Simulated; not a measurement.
# Phonons of TiNb2 in the C11b ordering

The plan: relax TiNb2 in the C11b ordering, check its phonons, and, if the lattice is stable, compute its Eliashberg function and ρ(T).

Calculated with an electronic-structure code; DFT PBE, scalar-relativistic, plane waves, PAW.

The structure was built from a prototype and need not be the compound's stable phase.

**1. The structure**

It takes space group I4/mmm (No. 139, tetragonal). The conventional cell has a = 3.294 Å, b = 3.294 Å, c = 9.881 Å, α = 90.00°, β = 90.00°, γ = 90.00°. Ti has 8 Nb at 2.85 Å nearest. Nb has 4 Ti at 2.85 Å and 4 Nb at 2.85 Å nearest. Farther neighbours are not listed.

**2. Relaxation**

The structure is brought to rest under this functional.

File input.yaml:

```yaml
crystal:
  lattice:
    - [3.29355, 0.0, 0.0]
    - [0.0, 3.29355, 0.0]
    - [1.64677, 1.64677, 4.94032]
  atoms:
    - { symbol: Ti, position: [0.0, 0.0, 0.0] }
    - { symbol: Nb, position: [0.66666667, 0.66666667, 0.66666667] }
    - { symbol: Nb, position: [0.33333333, 0.33333333, 0.33333333] }
kpoints:
  mp_grid: { grid: [10, 10, 10] }
hamiltonian:
  xc: pbe
scf:
  occupations: { method: gaussian, width: 0.1 }
output:
  forces: true
  stress: true
  eigenvalues: true
  write_density: true
  write_potential: true
  elf: true
  volumetric_format: npy
relax:
  adjacent_minimum: "off"
  f_tol: 0.005
  max_steps: 80
  cell: { stress_tol: 0.05 }
```

Command:

```
> dft run input.yaml --threads 4 --pin off --max-ram 8192MiB --backend cpu --events-out ev --progress --plain --runs-dir out
```

Numbers of over 12 decimals in the logs are rounded to 6 here.

Output:

```text
Engine: dft, aarch64-unknown-linux-gnu
Pseudopotentials: kind: paw
Pseudopotential: Ti, paw, valence charge 12, recommended cutoff 420 eV (normal), Ti.paw
Pseudopotential: Nb, paw, valence charge 13, recommended cutoff 420 eV (normal), Nb.paw
Functional definition: PBE
  parameter kappa = 0.804
  parameter beta = 0.066725
  exchange = pbe_x(kappa = kappa, mu = beta*pi^2/3)
  correlation = pbe_c(beta = beta)
Crystal: 3 atoms, lattice volume = 53.590 Å³
Basis set: ecut = 420 eV, 1045 PW (Γ), exchange–correlation on 48×48×80 points (8 copies of the dense FFT grid, shifted against one another)
Bands: 23, of which v1, the nominal top of the filled ones, is band 19 counted from 1 (18 counted from 0)
Symmetry: 16 space group operations
Space group: I4/mmm (ITA 139), of the structure as read, at distance tolerance 3.8e-5 Å
k-points: 102 of 1000
Non-local potential: Ti, projectors of the file, l = 0: 3, l = 1: 2, l = 2: 3, l = 3: 1
Non-local potential: Nb, projectors of the file, l = 0: 3, l = 1: 2, l = 2: 2, l = 3: 1
PAW form: soft (Blöchl's): semilocal exchange-correlation on the pseudo side does not see the compensation charge
PAW one-centre angular grid: Ti, 590 points (default); XC on 64 Gauss nodes
PAW one-centre angular grid: Nb, 590 points (default); XC on 64 Gauss nodes
Initial density: superposition of atomic densities (neutral atoms: chi_scale 0, normalization atom), corrected by the library's trained network
Initial wavefunctions: pseudopotential atomic-orbital guess
Functional: x = pbe(κ = 0.804, μ = 0.219515), c = pbe(β = 0.066725)
SCF iter   1: F=—  HF=-11604.099901 eV  |F-HF|=—  |Δ(HF+E_count)|=         —  Δρ=4.47e-3  dr2=1.95e-2  ethr=1.77e-3  ⟨swp⟩=4.2  Hψ=8676  notcnv=0
preconditioner: auto → Kerker (q_TF=auto, 2.576 Å⁻¹)  [metal: Δε(μ)=0.007 eV  Ē_g=3.115 eV  σ=0.100 eV  W_gap=0.04  n_scr=12 (ndim 8)  ℏωp=19.0 eV  f_vac=0.000  D(μ)=5.85/eV (n_scr^D=78)]
SCF iter   2: F=—  HF=-11604.098848 eV  |F-HF|=—  |Δ(HF+E_count)|=   1.05e-3  Δρ=2.25e-3  dr2=3.91e-3  ethr=5.14e-5  ⟨swp⟩=1.5  Hψ=3311  notcnv=0
SCF iter   3: F=—  HF=-11604.098590 eV  |F-HF|=—  |Δ(HF+E_count)|=   2.57e-4  Δρ=4.05e-4  dr2=6.38e-5  ethr=1.03e-5  ⟨swp⟩=2.0  Hψ=2891  notcnv=0
SCF iter   4: F=—  HF=-11604.098605 eV  |F-HF|=—  |Δ(HF+E_count)|=   1.42e-5  Δρ=7.52e-5  dr2=2.52e-6  ethr=1.68e-7  ⟨swp⟩=2.3  Hψ=3302  notcnv=0
SCF iter   5: F=—  HF=-11604.098605 eV  |F-HF|=—  |Δ(HF+E_count)|=   1.96e-7  Δρ=1.91e-5  dr2=1.63e-7  ethr=6.64e-9  ⟨swp⟩=2.4  Hψ=3536  notcnv=0
SCF iter   6: F=-11604.098605 eV  HF=-11604.098605 eV  |F-HF|=3.16e-9  |Δ(HF+E_count)|=   1.11e-8  Δρ=2.83e-6  dr2=5.51e-9  ethr=2.63e-10  ⟨swp⟩=7.2  Hψ=13083  notcnv=0
SCF 1 converged in 6 iterations: F = -11604.098605 eV  dr2 = 5.51e-9
  greatest PAW one-centre occupation: 0.999 electrons in one spin orbital (limit 2), on the Ti atom at site 0 (counted from 0), in its partial waves of l = 0
relax step   1: F+E_penalty+E_count = -11604.09860484 eV  Δ(F+E_penalty+E_count) = +0.000e0 eV  max|allowed force component| = 4.809e-1 eV/Å  Δτ_max = 0.0000 Å  P = -1.199 GPa  Ω = 53.590 Å³  (6 SCF iters, dr2 threshold 1.00e-7 eV, accepted)
Crystal: 3 atoms, lattice volume = 52.195 Å³
Basis set: ecut = 420 eV, 1021 PW (Γ), exchange–correlation on 48×48×80 points (8 copies of the dense FFT grid, shifted against one another)
Initial density: handed on by an earlier stage of this run
Initial wavefunctions: those handed on with the density
iter 1 solved again at ethr=2.98e-3 eV; its pass at ethr=3.10e-3 eV (dr2=1.13e0 eV) is discarded
SCF iter   1: F=—  HF=-11604.177111 eV  |F-HF|=—  |Δ(HF+E_count)|=         —  Δρ=2.83e-2  dr2=1.15e0  ethr=2.98e-3  ⟨swp⟩=1.0  Hψ=15283  notcnv=0
preconditioner: auto → Kerker (q_TF=auto, 2.588 Å⁻¹)  [metal: Δε(μ)=0.006 eV  Ē_g=3.293 eV  σ=0.100 eV  W_gap=0.03  n_scr=10 (ndim 8)  ℏωp=19.2 eV  f_vac=0.000  D(μ)=5.13/eV (n_scr^D=62)]
SCF iter   2: F=—  HF=-11604.090980 eV  |F-HF|=—  |Δ(HF+E_count)|=   8.61e-2  Δρ=1.18e-2  dr2=2.09e-1  ethr=2.98e-3  ⟨swp⟩=2.1  Hψ=2918  notcnv=0  defer=1
SCF iter   3: F=—  HF=-11604.069635 eV  |F-HF|=—  |Δ(HF+E_count)|=   2.13e-2  Δρ=2.38e-3  dr2=2.93e-3  ethr=5.49e-4  ⟨swp⟩=2.1  Hψ=3042  notcnv=0  defer=2
SCF iter   4: F=—  HF=-11604.069088 eV  |F-HF|=—  |Δ(HF+E_count)|=   5.47e-4  Δρ=5.35e-4  dr2=3.60e-4  ethr=7.70e-6  ⟨swp⟩=2.4  Hψ=3592  notcnv=0  defer=3
SCF iter   5: F=—  HF=-11604.069055 eV  |F-HF|=—  |Δ(HF+E_count)|=   3.26e-5  Δρ=8.26e-5  dr2=2.52e-6  ethr=9.48e-7  ⟨swp⟩=1.9  Hψ=2576  notcnv=0  defer=3
SCF iter   6: F=—  HF=-11604.069060 eV  |F-HF|=—  |Δ(HF+E_count)|=   4.81e-6  Δρ=1.89e-5  dr2=1.18e-7  ethr=7.89e-10  ⟨swp⟩=10.5  Hψ=17529  notcnv=0
SCF iter   7: F=-11604.069060 eV  HF=-11604.069060 eV  |F-HF|=1.03e-8  |Δ(HF+E_count)|=  4.82e-10  Δρ=4.49e-6  dr2=1.64e-8  ethr=3.12e-10  ⟨swp⟩=5.1  Hψ=14738  notcnv=0
the search or the solves at the SCF's close seem to have found levels that the self-consistency loop had missed (the run counts 1). By its estimate they hold under 1e-12 electrons; where the run keeps them, the occupations were computed again with them
SCF 2 converged in 7 iterations: F = -11604.069060 eV  dr2 = 1.64e-8
relax step   2: F+E_penalty+E_count = -11604.06905999 eV  Δ(F+E_penalty+E_count) = +2.954e-2 eV  max|allowed force component| = 7.500e-1 eV/Å  Δτ_max = 0.1017 Å  P = +4.834 GPa  Ω = 52.195 Å³  energy of the carried Pulay correction = +2.174e-4 eV  (7 SCF iters, dr2 threshold 3.00e-7 eV, rejected (line search))
Crystal: 3 atoms, lattice volume = 54.115 Å³
Basis set: ecut = 420 eV, 1069 PW (Γ), exchange–correlation on 48×48×80 points (8 copies of the dense FFT grid, shifted against one another)
iter 1 solved again at ethr=8.65e-4 eV; its pass at ethr=3.10e-3 eV (dr2=3.29e-1 eV) is discarded
SCF iter   1: F=—  HF=-11604.149024 eV  |F-HF|=—  |Δ(HF+E_count)|=         —  Δρ=1.50e-2  dr2=3.27e-1  ethr=8.65e-4  ⟨swp⟩=1.0  Hψ=14294  notcnv=0
preconditioner: auto → Kerker (q_TF=auto, 2.572 Å⁻¹)  [metal: Δε(μ)=0.002 eV  Ē_g=3.040 eV  σ=0.100 eV  W_gap=0.01  n_scr=12 (ndim 8)  ℏωp=18.9 eV  f_vac=0.000  D(μ)=5.88/eV (n_scr^D=78)]
SCF iter   2: F=—  HF=-11604.127366 eV  |F-HF|=—  |Δ(HF+E_count)|=   2.17e-2  Δρ=6.00e-3  dr2=5.41e-2  ethr=8.60e-4  ⟨swp⟩=2.1  Hψ=2691  notcnv=0
SCF iter   3: F=—  HF=-11604.122044 eV  |F-HF|=—  |Δ(HF+E_count)|=   5.32e-3  Δρ=1.17e-3  dr2=1.22e-3  ethr=1.42e-4  ⟨swp⟩=1.7  Hψ=2480  notcnv=0
SCF iter   4: F=—  HF=-11604.121857 eV  |F-HF|=—  |Δ(HF+E_count)|=   1.87e-4  Δρ=2.80e-4  dr2=5.26e-5  ethr=3.22e-6  ⟨swp⟩=1.9  Hψ=2656  notcnv=0
SCF iter   5: F=—  HF=-11604.121856 eV  |F-HF|=—  |Δ(HF+E_count)|=   7.55e-7  Δρ=4.41e-5  dr2=7.26e-7  ethr=1.38e-7  ⟨swp⟩=2.1  Hψ=2946  notcnv=0
SCF iter   6: F=—  HF=-11604.121853 eV  |F-HF|=—  |Δ(HF+E_count)|=   2.84e-6  Δρ=9.15e-6  dr2=2.99e-8  ethr=1.91e-9  ⟨swp⟩=2.6  Hψ=4318  notcnv=0
SCF iter   7: F=—  HF=-11604.121853 eV  |F-HF|=—  |Δ(HF+E_count)|=   2.24e-9  Δρ=1.83e-6  dr2=1.73e-9  ethr=7.87e-11  ⟨swp⟩=2.1  Hψ=4014  notcnv=0
SCF iter   8: F=—  HF=-11604.121853 eV  |F-HF|=—  |Δ(HF+E_count)|=  4.55e-11  Δρ=4.14e-7  dr2=1.06e-10  ethr=4.56e-12  ⟨swp⟩=2.2  Hψ=3590  notcnv=0
SCF iter   9: F=-11604.121853 eV  HF=-11604.121853 eV  |F-HF|=7.28e-12  |Δ(HF+E_count)|=  3.64e-12  Δρ=5.59e-8  dr2=2.83e-12  ethr=1.00e-12  ⟨swp⟩=5.5  Hψ=9897  notcnv=0
SCF 3 converged in 9 iterations: F = -11604.121853 eV  dr2 = 2.83e-12
relax step   3: F+E_penalty+E_count = -11604.12185311 eV  Δ(F+E_penalty+E_count) = -2.325e-2 eV  max|allowed force component| = 1.328e-2 eV/Å  Δτ_max = 0.0498 Å  P = -1.878 GPa  Ω = 54.115 Å³  energy of the carried Pulay correction = -8.036e-5 eV  (9 SCF iters, accepted)
[...]
relax step   4: F+E_penalty+E_count = -11604.12603266 eV  Δ(F+E_penalty+E_count) = -4.180e-3 eV  max|allowed force component| = 3.321e-2 eV/Å  Δτ_max = 0.0009 Å  P = +0.571 GPa  Ω = 53.196 Å³  energy of the carried Pulay correction = +6.086e-5 eV  (6 SCF iters, dr2 threshold 3.00e-7 eV, accepted)
[...]
relax step   5: F+E_penalty+E_count = -11604.12646431 eV  Δ(F+E_penalty+E_count) = -4.317e-4 eV  max|allowed force component| = 3.794e-3 eV/Å  Δτ_max = 0.0020 Å  P = -0.016 GPa  Ω = 53.394 Å³  energy of the carried Pulay correction = +3.023e-5 eV  (6 SCF iters, dr2 threshold 3.00e-7 eV, accepted)
Initial wavefunctions: pseudopotential atomic-orbital guess (no wavefunctions were taken with the density)
iter 1 solved again at ethr=4.60e-8 eV; its pass at ethr=3.10e-3 eV (dr2=1.75e-5 eV) is discarded
SCF iter   1: F=—  HF=-11604.126433 eV  |F-HF|=—  |Δ(HF+E_count)|=         —  Δρ=2.85e-5  dr2=3.34e-8  ethr=4.60e-8  ⟨swp⟩=3.0  Hψ=14808  notcnv=0
preconditioner: auto → Kerker (q_TF=auto, 2.578 Å⁻¹)  [metal: Δε(μ)=0.007 eV  Ē_g=3.124 eV  σ=0.100 eV  W_gap=0.04  n_scr=12 (ndim 8)  ℏωp=19.0 eV  f_vac=0.000  D(μ)=5.72/eV (n_scr^D=78)]
SCF iter   2: F=—  HF=-11604.126436 eV  |F-HF|=—  |Δ(HF+E_count)|=   2.63e-6  Δρ=1.46e-5  dr2=8.38e-9  ethr=8.79e-11  ⟨swp⟩=2.1  Hψ=4064  notcnv=0
SCF iter   3: F=—  HF=-11604.126436 eV  |F-HF|=—  |Δ(HF+E_count)|=   1.29e-7  Δρ=8.12e-7  dr2=7.48e-11  ethr=2.21e-11  ⟨swp⟩=2.2  Hψ=3944  notcnv=0
iter 4 did not close the SCF: its close was put off for the readings that it lacked (scf_convergence_deferred on its scf_iter line)
SCF iter   4: F=-11604.126436 eV  HF=-11604.126436 eV  |F-HF|=7.28e-12  |Δ(HF+E_count)|=  1.75e-10  Δρ=1.40e-7  dr2=3.79e-12  ethr=1.00e-12  ⟨swp⟩=1.0  Hψ=2346  notcnv=0
iter 5 did not close the SCF: its close was put off for the readings that it lacked (scf_convergence_deferred on its scf_iter line)
SCF iter   5: F=-11604.126436 eV  HF=-11604.126436 eV  |F-HF|=1.82e-12  |Δ(HF+E_count)|=  5.46e-12  Δρ=2.81e-8  dr2=2.33e-13  ethr=1.00e-12  ⟨swp⟩=1.0  Hψ=2346  notcnv=0
iter 6 did not close the SCF: its close was put off for the readings that it lacked (scf_convergence_deferred on its scf_iter line)
SCF iter   6: F=-11604.126436 eV  HF=-11604.126436 eV  |F-HF|=3.64e-12  |Δ(HF+E_count)|=  1.82e-12  Δρ=6.18e-9  dr2=1.42e-14  ethr=1.00e-12  ⟨swp⟩=1.0  Hψ=2346  notcnv=0
iter 7 did not close the SCF: its close was put off for the readings that it lacked (scf_convergence_deferred on its scf_iter line)
SCF iter   7: F=-11604.126436 eV  HF=-11604.126436 eV  |F-HF|=3.64e-12  |Δ(HF+E_count)|=  3.64e-12  Δρ=1.17e-9  dr2=7.58e-16  ethr=1.00e-12  ⟨swp⟩=1.0  Hψ=2346  notcnv=0
SCF iter   8: F=-11604.126436 eV  HF=-11604.126436 eV  |F-HF|=1.82e-12  |Δ(HF+E_count)|=  3.64e-12  Δρ=1.99e-10  dr2=1.97e-17  ethr=1.00e-12  ⟨swp⟩=1.3  Hψ=5207  notcnv=0
SCF 6 converged in 8 iterations: F = -11604.126436 eV  dr2 = 1.97e-17
relax step   6: F+E_penalty+E_count = -11604.12643566 eV  Δ(F+E_penalty+E_count) = +2.865e-5 eV  max|allowed force component| = 3.794e-3 eV/Å  Δτ_max = 0.0000 Å  P = -0.016 GPa  Ω = 53.394 Å³  stress off target by 1.98e-2 GPa  SCF on the basis re-selected at this cell (its energy is not comparable with the rows above)  (8 SCF iters)
basis re-selected at this cell: Δ(F+E_penalty+E_count) = +2.865e-5 eV, ΔP = +0.000 GPa vs the last step (what re-selecting the basis moved, of the pressure what is left beyond the Pulay correction that the steps carried, after the strain that the cell walked since its last selection, with what the two solves' SCF thresholds leave and, on support functions, any second-order correction that the steps lacked; it is no m [...]
SCF converged after 8 iterations
Free energy (F): -11604.126436 eV
Harris-Foulkes:  -11604.126436 eV  (|F-HF|=1.82e-12)
Internal energy: -11604.097814 eV  (E = F + TS)
E sigma→0 (E₀):  -11604.112125 eV
Entropy (-TS):   -0.028622 eV (-9.541 meV/atom)
Fermi energy:    16.285986 eV
--- Per-component energies (eV) ---
  E_band       = -293.235868
  E_kinetic    = 1063.164189
  E_local      = -2209.224940  (includes V_loc(G=0)·N_el)
  E_nonlocal   = 248.525531
  E_hartree    = 769.565541
  E_xc         = -448.903046
  E_vxc        = -548.337609  (∫ρ·V_xc dr)
  E_paw        = -7194.616578  (= ΣΔE_a)
  E_vpaw       = -386.494262  (= ΣTr[D̂ρ^β])
  E_aug_tail   = 0.000142  (compensation charges beyond the density's cutoff)
  E_ewald      = -3832.608653
  E_smearing   = -0.028622  (= −TS)
  E_closure    = 0.000000  (closes the sum)
  Σ components = -11604.126436   (vs F -11604.126436, Δ=0.00e0)
--- Forces (eV/Å), atoms counted from 1 ---
  atom   1  Ti    -0.00000000    -0.00000000     0.00000000
  atom   2  Nb     0.00000000     0.00000000    -0.00379398
  atom   3  Nb    -0.00000000    -0.00000000     0.00379398
  max |Σ_I F_I| component: 4.34e-19 eV/Å
--- Stress (GPa, compression-positive) ---
       -0.019834      -0.000000      -0.000000
       -0.000000      -0.019834      -0.000000
       -0.000000      -0.000000      -0.007048
  P = ⅓ Tr σ = -0.0156 GPa (-0.156 kbar)
--- Band table (eV; the first three rows and the last of 102) ---
  k-point 0: bands = [... 15 lower, 14.6309, 14.8537, 16.6959, 16.9216, 16.9216, 18.2996, 18.2996, 18.3204]
  k-point 1: bands = [... 15 lower, 14.5321, 15.0413, 16.7317, 16.9031, 16.9031, 17.8244, 17.8244, 18.8938]
  k-point 2: bands = [... 15 lower, 14.2258, 15.4839, 16.8374, 16.8536, 16.8536, 17.4481, 17.4481, 18.7905]
  k-point 101: bands = [... 15 lower, 14.9178, 15.4279, 15.5012, 15.5099, 17.1262, 17.5660, 19.1207, 19.2836]
--- Relaxed structure (5 steps of the walk, 4 accepted, 1 SCFs on fresh bases) ---
  F+E_penalty+E_count = -11604.12643566 eV   max|allowed force component| = 3.794e-3 eV/Å   (the final SCF, on the basis selected at the relaxed cell)
  cell:  # Å, volume = 53.3938 Å³
    - [3.309249, -4.2371196943481376e-13, 1.6746124664934945e-6]
    - [-4.23711969348688e-13, 3.309249, 1.674612466496399e-6]
    - [1.654622, 1.654622, 4.875645]
  atoms:
    - { symbol: Ti, position: [0, 0, 0] }
    - { symbol: Nb, position: [0.671406, 0.671406, 0.657188] }
    - { symbol: Nb, position: [0.328594, 0.328594, 0.342812] }
```

Elapsed: 13 s, on 4 threads of Arm Neoverse V2, shared host; peak memory 0.45 GiB.

The steps of the relaxation:

| step | energy less that of the first step (eV) | largest force component (eV/Å) | pressure (GPa) | volume (Å³) |
| --- | --- | --- | --- | --- |
| 1 | 0.0000 | 0.4809 | -1.20 | 53.59 |
| 2 | 0.0295 | 0.7500 | 4.83 | 52.19 |
| 3 | -0.0232 | 0.0133 | -1.88 | 54.12 |
| 4 | -0.0274 | 0.0332 | 0.57 | 53.20 |
| 5 | -0.0279 | 0.0038 | -0.02 | 53.39 |
| 6* | -0.0278 | 0.0038 | -0.02 | 53.39 |

Relaxation steps marked * repeat the geometry before them on a plane-wave basis chosen anew for their cell, so energy and pressure can jump there. Relaxation step 2 was tried and not accepted.

The run keeps the 16 symmetry operations that it works with, so distortions that break them were not tested.

| conventional cell, symmetrised | before | after | change |
| --- | --- | --- | --- |
| a (Å) | 3.294 | 3.309 | +0.5 % |
| b (Å) | 3.294 | 3.309 | +0.5 % |
| c (Å) | 9.881 | 9.751 | -1.3 % |
| volume (Å³/atom) | 17.86 | 17.80 | -0.4 % |

The atoms that moved most (Å, as changes of fractional coordinates times the final cell):

```
atom     dx     dy      dz  length
 Nb3  0.000  0.000   0.046   0.046
 Nb2  0.000  0.000  -0.046   0.046
```

The relaxed structure:

```xyz
3
Lattice="3.3092 0.0000 0.0000 0.0000 3.3092 0.0000 1.6546 1.6546 4.8756" Properties=species:S:1:pos:R:3 pbc="T T T"
Ti    0.0000    0.0000    0.0000
Nb    3.3092    3.3092    3.2042
Nb    1.6546    1.6546    1.6714
```

This step gave:

```
pressure          : -0.01557 GPa
volume per atom   : 17.80 Å³
metallic on mesh  : yes
gap on the k-mesh : 0 eV
```

Electrostatic potential energy in the ac plane of the conventional cell at fractional y = 0.000, with atoms of Ti and Nb within 0.2 Å of it. With pseudopotentials it is smooth inside the atoms' cores, unlike the true potential.

Ten even steps from '_' (-64 eV) to '@' (18 eV), each cell a mean:
```
++++++##%%@@@@@@@@@@%%**++++
****##%%@@@@@@@@@@@@@@%%##**
@@@@@@@@@@@@@@@@@@@@@@@@@@@@
@@@@@@@@@@@@@@@@@@@@@@@@@@@@
@@@@@@@@@@@@@@@@@@@@@@@@@@@@
**##%%%%@@@@@@@@@@@@@@%%##**
..::==**%%@@@@@@@@@@%%**--::
____..++##@@@@@@@@%%##==..__
____--++%%@@@@@@@@@@##++::__
==++**%%@@@@@@@@@@@@@@##**++
%%%%@@@@@@@@@@@@@@@@@@@@@@%%
@@@@@@@@@@@@@@@@@@@@@@@@@@@@
@@@@@@@@@@@@@@@@@@@@@@@@@@@@
####%%@@@@@@@@@@@@@@@@@@%%##
::--++##%%@@@@@@@@@@%%**==--
____::++##@@@@@@@@%%##==..__
____::++%%@@@@@@@@@@##==..__
--==**##@@@@@@@@@@@@%%##++==
%%%%%%@@@@@@@@@@@@@@@@@@%%%%
@@@@@@@@@@@@@@@@@@@@@@@@@@@@
@@@@@@@@@@@@@@@@@@@@@@@@@@@@
%%%%%%@@@@@@@@@@@@@@@@@@%%%%
++++**##@@@@@@@@@@@@%%##**++
++++++**%%@@@@@@@@@@%%**++++
```
Columns run along a (3.3 Å; values clipped at the 3rd and 97th percentile), rows up along c (9.8 Å), edges of the conventional cell, whose origin can differ from the input's. Atoms in or near the plane, at fractional coordinates: Ti at (0.00, 0.00), Nb at (0.00, 0.33), Nb at (0.00, 0.67).

Valence density in the ac plane of the conventional cell at fractional y = 0.000, with atoms of Ti and Nb within 0.2 Å of it. It is the smooth field of the valence electrons, not physical close to the nuclei.

Ten even steps from '0' (0.17 × 1e0 e/Å³) to '9' (9.64 × 1e0 e/Å³), each cell a mean:
```
87310000000147
21000000000012
00000000000000
00000000000000
00000000000000
10000000000000
43200000000123
45410000000245
44310000000134
21000000000011
00000000000000
00000000000000
00000000000000
00000000000000
33100000000123
45310000000245
55310000000245
22100000000012
00000000000000
00000000000000
00000000000000
00000000000000
43100000000024
98410000000269
```
Columns run along a (3.3 Å), rows up along c (9.8 Å), edges of the conventional cell, whose origin can differ from the input's. Atoms in or near the plane, at fractional coordinates: Ti at (0.00, 0.00), Nb at (0.00, 0.33), Nb at (0.00, 0.67).

ELF in the ac plane of the conventional cell at fractional y = 0.000, with atoms of Ti and Nb within 0.2 Å of it. It is the smooth field of the valence electrons, not physical close to the nuclei.

Ten even steps from '_' (0.15) to '@' (0.71), each cell a mean:
```
--++##--__..==++--__..++##++
++++::____--++**++::__..--++
____..::==++++++++==--::____
::--==++++++==--==++**++==--
....::==++========++++--::..
====--::::==++++++--::::--==
@@@@%%++....--++--..::**@@@@
--**@@##::__::--..__--%%@@++
##@@@@**..__::--::__--##@@%%
####++::..::==++==::..--**##
__....::--++******++--::....
----==++****++++++****++==--
..::--==++**********++==::::
--::....::==++**++--::..::::
@@@@%%==....==++--....++%%@@
--##@@##::__::--..__--%%@@**
++%%@@##::__::==::__--%%@@##
%%%%**--..::==++==::::==##%%
......::--==++++++==--::....
::::==++++++==--==++++++--::
..::--==++++======++++==--::
....__..::==++++++==::____..
####++::__::++**==..__--**##
__--##==____--++--__..****::
```
Columns run along a (3.3 Å), rows up along c (9.8 Å), edges of the conventional cell, whose origin can differ from the input's. Atoms in or near the plane, at fractional coordinates: Ti at (0.00, 0.00), Nb at (0.00, 0.33), Nb at (0.00, 0.67).

The largest force is now 0.0038 eV/Å and the largest stress component 0.020 GPa.

(Continued in part 2 of 3.)

[Logs are printed without paths, hosts, clocks, repeated set-up lines and the standing remarks that a program may print on its own settings, such as how far it seeks lower states.]

[Hosts, paths, dates, database ids (printed as entryN), source tags and the programs' standing remarks are cut or masked in the printed files.]
